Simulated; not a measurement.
# Simulated STM of Pt(110)-(3x1)-Sb surface alloy, part 4 of 4

Wanted: filled- and empty-state images of Pt(110)-(3x1)-Sb surface alloy.

Plane-wave DFT, PBE, built-in PAW (the session's first sound run).

So far, work function, upper face (eV): step 2 (relaxation, PBE) 4.76; step 3 (band densities for the images, PBE) 4.74; step 4 (another functional: hamiltonian.xc = "r2scan") 4.81; step 5 (another functional: hamiltonian.xc = "rpbe") 4.60.

## 7. Varying the input: basis.ecutwfc = "500 eV"

Level of this step: plane-wave DFT, PBE, built-in PAW; Tersoff-Hamann images.

Another changed input: it repeats the earlier run that gave the images with basis.ecutwfc to 500 eV; its output block differs too.

File input.yaml:

```yaml
crystal:
  lattice:
    - [3.92, 0.0, 0.0]
    - [0.0, 8.3155757468, 0.0]
    - [0.0, 0.0, 22.8917171645]
  atoms:
    - { symbol: Pt, position: [0.0, 1.7e-09, 0.3713133418] }
    - { symbol: Pt, position: [0.0, 0.3333333317, 0.3713133418] }
    - { symbol: Pt, position: [0.0, 0.6666666667, 0.3713133418] }
    - { symbol: Pt, position: [0.5, 0.1666666667, 0.4318561696] }
    - { symbol: Pt, position: [0.5, 0.5000000017, 0.4318561696] }
    - { symbol: Pt, position: [0.5, 0.8333333317, 0.4318561696] }
    - { symbol: Pt, position: [0.0, 0.0006446442, 0.493570907] }
    - { symbol: Pt, position: [0.0, 0.3326886891, 0.493570907] }
    - { symbol: Pt, position: [0.0, 0.6666666667, 0.4966273462] }
    - { symbol: Pt, position: [0.5, 0.1666666667, 0.5601039835] }
    - { symbol: Pt, position: [0.5, 0.5005846683, 0.5621199533] }
    - { symbol: Pt, position: [0.5, 0.832748665, 0.5621199533] }
    - { symbol: Pt, position: [0.0, 0.0021737321, 0.6148488772] }
    - { symbol: Pt, position: [0.0, 0.3311596012, 0.6148488772] }
    - { symbol: Sb, position: [0.0, 0.6666666667, 0.623198853] }
kpoints:
  mp_grid: { grid: [16, 8, 1] }
hamiltonian:
  xc: pbe
scf:
  occupations: { method: fermi_dirac, width: 0.05 }
  convergence: { dr2_threshold: 1.0e-09 }
  n_extra_bands: 30
efield:
  axis: 3
  dipole_correction: true
  ramp_position: 0.97
  ramp_width: 0.06
output:
  band_densities: [{ e_range: [-1.0, 0] }, { e_range: [0, 1.0] }]
  write_potential: true
  write_density: true
  volumetric_format: npy
basis:
  ecutwfc: "500 eV"
```

Started as:

```
$ dft run input.yaml --threads 4 --pin off --max-ram 12288MiB --backend cpu --events-out ev --progress --plain --runs-dir out
```

Numbers of over 12 decimals in the logs are rounded to 6 here.

Output:

```text
[...]
Crystal: 15 atoms, lattice volume = 746.203 Å³
Basis set: ecut = 500 eV, 18883 PW (Γ)
Bands: 164, of which v1, the nominal top of the filled ones, is band 134 counted from 1 (133 counted from 0)
Symmetry: 4 space group operations
[...]
k-points: 45 of 128
[...]
SCF iter   1: F=—  HF=-181801.539310 eV  |F-HF|=—  |Δ(HF+E_count)|=         —  Δρ=1.01e-2  dr2=7.74e0  ethr=1.77e-3  p=0.039 e·Å  D=9.58e-3 V/Å  ΔV_dip=-0.22 eV  dr2_dipole=2.36e0  V_vac-E_F(+/−)=4.75/4.97 eV  ⟨swp⟩=8.0  Hψ=31572  notcnv=0  defer=352
[...]
SCF iter  14: F=-181801.392900 eV  HF=-181801.392900 eV  |F-HF|=4.66e-10  |Δ(HF+E_count)|=   5.33e-9  Δρ=1.51e-7  dr2=6.20e-10  ethr=1.00e-12  p=0.098 e·Å  D=2.39e-2 V/Å  ΔV_dip=-0.55 eV  dr2_dipole=3.10e-13  V_vac-E_F(+/−)=4.74/5.29 eV  ⟨swp⟩=16.7  Hψ=28751  notcnv=0
SCF 1 converged in 14 iterations: F = -181801.392900 eV  dr2 = 6.20e-10
[...]
SCF converged after 14 iterations
Free energy (F): -181801.392900 eV
[...]
Internal energy: -181801.198726 eV  (E = F + TS)
E sigma→0 (E₀):  -181801.295813 eV
Entropy (-TS):   -0.194175 eV (-12.945 meV/atom)
Fermi energy:    3.556705 eV
Dipole field:    D = 0.023857 V/Å  (p = 0.098379 e·Å, saw-weighted, corrected)
Work function:   Φ+ = 4.7437 eV   Φ− = 5.2898 eV
[...]
--- Band table (eV; the first three rows and the last of 45) ---
  k-point 0: bands = [... 130 lower, 3.2833, 3.2878, 3.3930, 3.7137, 3.7310, 3.8175, 3.8330, 3.9001, ... 26 higher]
  k-point 1: bands = [... 130 lower, 3.3177, 3.4014, 3.6239, 3.7139, 3.7753, 3.7815, 3.7831, 3.9064, ... 26 higher]
  k-point 2: bands = [... 130 lower, 3.4100, 3.5461, 3.6444, 3.6806, 3.7090, 3.7332, 3.9273, 3.9870, ... 26 higher]
  k-point 44: bands = [... 130 lower, 3.3173, 3.5920, 3.6651, 3.7102, 3.7228, 3.7259, 3.7832, 4.3571, ... 26 higher]
--- Band densities, each state counted as filled ---
  window                                       electrons  max residual (eV)  cut levels
  e_range: [-1, 0]                             25.031250             3.2e-6           0
  e_range: [0, 1]                              11.625000             4.2e-4           0
```

It took 7.2 min on 4 threads of Arm Neoverse V1, shared host; peak memory 7.7 GiB; 28 min of CPU time.

This step gave:

```
energy at zero smearing        : -181801.2958 eV
work function, upper face      : 4.744 eV
work function, lower face      : 5.290 eV
dipole along the normal        : 0.09838 e·Å
decay constant at -1 V         : 1.235 Å⁻¹
decay constant at +1 V         : 1.126 Å⁻¹
step between the vacuum levels : -0.5461 eV
```

Tip height over the top atom over a1 and a2. Constant current at the density 1.865e-04 e/Å^3, sample bias -1 V.

Values in Å, 12 rows by 16 columns, each cell a mean:
```
3.13 3.12 3.10 3.06 3.01 2.94 2.88 2.84 2.83 2.86 2.91 2.97 3.03 3.08 3.11 3.13
3.10 3.08 3.06 3.01 2.96 2.89 2.83 2.78 2.77 2.80 2.86 2.92 2.98 3.04 3.07 3.09
3.13 3.11 3.08 3.03 2.97 2.89 2.81 2.75 2.73 2.77 2.85 2.92 3.00 3.06 3.10 3.12
3.21 3.19 3.16 3.11 3.04 2.95 2.87 2.80 2.78 2.82 2.91 2.99 3.07 3.13 3.18 3.20
3.21 3.19 3.16 3.11 3.04 2.95 2.86 2.80 2.78 2.82 2.90 2.99 3.07 3.13 3.18 3.20
3.12 3.11 3.08 3.03 2.96 2.88 2.80 2.74 2.73 2.77 2.84 2.92 2.99 3.05 3.09 3.12
3.10 3.09 3.06 3.02 2.96 2.90 2.83 2.79 2.77 2.80 2.86 2.93 2.99 3.04 3.07 3.09
3.13 3.12 3.10 3.06 3.01 2.94 2.88 2.84 2.83 2.86 2.91 2.97 3.03 3.08 3.11 3.13
3.11 3.10 3.07 3.03 2.98 2.91 2.85 2.80 2.79 2.82 2.88 2.94 3.00 3.05 3.09 3.11
3.06 3.04 3.01 2.97 2.91 2.84 2.78 2.72 2.71 2.74 2.81 2.88 2.94 2.99 3.03 3.05
3.07 3.06 3.03 2.99 2.93 2.87 2.80 2.75 2.74 2.77 2.83 2.90 2.96 3.01 3.05 3.07
3.13 3.12 3.09 3.05 3.00 2.94 2.88 2.83 2.82 2.85 2.91 2.97 3.03 3.07 3.11 3.13
```
Columns: a1 from 0 to 0.967; rows upwards: a2 from 0 to 0.984.

Tip height over the top atom over a1 and a2. Constant current at the density 2.598e-04 e/Å^3, sample bias +1 V.

Ten even steps from '_' (2.72 Å) to '@' (3.31 Å):
```
++++++++++++====----::::..............::::----====++++++++++
++++++========----::::....__________....::::----========++++
==========----::::::....______________....::::::----========
============----::::....______________....::::----==========
**********++++====----::::..........::::----====++++********
%%%%%%%%######****++====--------------====++****######%%%%%%
@@@@@@@@@@%%%%####****++++==========++++****####%%%%@@@@@@@@
@@@@@@@@@@@@%%%%####**++++==========++++**####%%%%@@@@@@@@@@
@@@@@@%%%%%%####****++++====------====++++****####%%%%%%@@@@
##########****++++====----::::::::::----====++++****########
++++++++++======--::::......______......::::--======++++++++
==========----::::......______________......::::----========
==========------::::....______________....::::------========
++++++++++====------::::....______....::::------====++++++++
****++++++++====----::::..............::::----====++++++++**
****++++++++====----::::..............::::----====++++++++**
++++++++++====----::::....__________....::::----====++++++++
++++++++======----::....______________....::----======++++++
++++++++======----::....______________....::----======++++++
++++++++++======--::::....__________....::::--======++++++++
******++++++====----::::..............::::----====++++++****
****++++++++====----::::..............::::----====++++++++**
```
Columns: a1 from 0 to 0.967; rows upwards: a2 from 0 to 0.984.

```
                                  quantity  this run  earlier run  difference
            work function, upper face (eV)     4.744        4.744      3.6e-5
            work function, lower face (eV)     5.290        5.290      3.0e-5
             dipole along the normal (e·Å)   0.09838      0.09838     -2.1e-6
              decay constant at -1 V (Å⁻¹)     1.235        1.235     -7.4e-5
corrugation at -1 V, setpoint from 3 Å (Å)    0.5421       0.5396      0.0025
              decay constant at +1 V (Å⁻¹)     1.126        1.126     -1.0e-4
corrugation at +1 V, setpoint from 3 Å (Å)    0.5924       0.5906      0.0018
```

Nothing in the table moves by 0.01 in its unit (for the dipole 0.5 % and 5e-5 e·Å).

## 8. What came out

```yaml
work_function: 4.74 eV
filled_states_sample_bias_minus_0p3_v_setpoint_the_mean_density_at_3_a: corrugation 0.69 Å, highest over Pt
filled_states_sample_bias_minus_0p3_v_setpoint_the_mean_density_at_4p5_a: corrugation 0.39 Å, highest over Pt
filled_states_sample_bias_minus_1_v_setpoint_the_mean_density_at_3_a: corrugation 0.54 Å, highest over Sb
filled_states_sample_bias_minus_1_v_setpoint_the_mean_density_at_4p5_a: corrugation 0.26 Å, highest over Sb
filled_states_sample_bias_minus_2_v_setpoint_the_mean_density_at_3_a: corrugation 0.51 Å, highest over Sb
filled_states_sample_bias_minus_2_v_setpoint_the_mean_density_at_4p5_a: corrugation 0.21 Å, highest over Sb
empty_states_sample_bias_plus_0p3_v_setpoint_the_mean_density_at_3_a: corrugation 0.88 Å, highest over Pt
empty_states_sample_bias_plus_0p3_v_setpoint_the_mean_density_at_4p5_a: corrugation 0.80 Å, highest 1.4 Å off the nearest upper atom (Pt)
empty_states_sample_bias_plus_1_v_setpoint_the_mean_density_at_3_a: corrugation 0.59 Å, highest over Sb
empty_states_sample_bias_plus_1_v_setpoint_the_mean_density_at_4p5_a: corrugation 0.27 Å, highest over Sb
empty_states_sample_bias_plus_2_v_setpoint_the_mean_density_at_3_a: corrugation 0.72 Å, highest over Sb
empty_states_sample_bias_plus_2_v_setpoint_the_mean_density_at_4p5_a: corrugation 0.42 Å, highest over Sb
```

What this shows: The bright spots lie over Pt or, by bias and height, over Sb in the filled states and over Pt or, by bias and height, over a site between the upper atoms or, by bias and height, over Sb in the empty states, with corrugations from 0.21 to 0.88 Å. Between 3 and 5 Å the density falls as exp(−2κz) with κ from 1.02 to 1.26 Å⁻¹, so the current drops by a factor of 7.7 to 13 per ångström. The Tersoff-Hamann model takes an s-wave tip and leaves out forces between tip and sample. The in-plane cell was held at the value typed in, not relaxed. Spin-orbit coupling is left out, which matters for the bands of elements this heavy.

[Logs are printed without paths, hosts, clocks, repeated set-up lines and the standing remarks that a program may print on its own settings, such as how far it seeks lower states.]

[Hosts, paths, dates, database ids (printed as entryN), source tags and the programs' standing remarks are cut or masked in the printed files.]
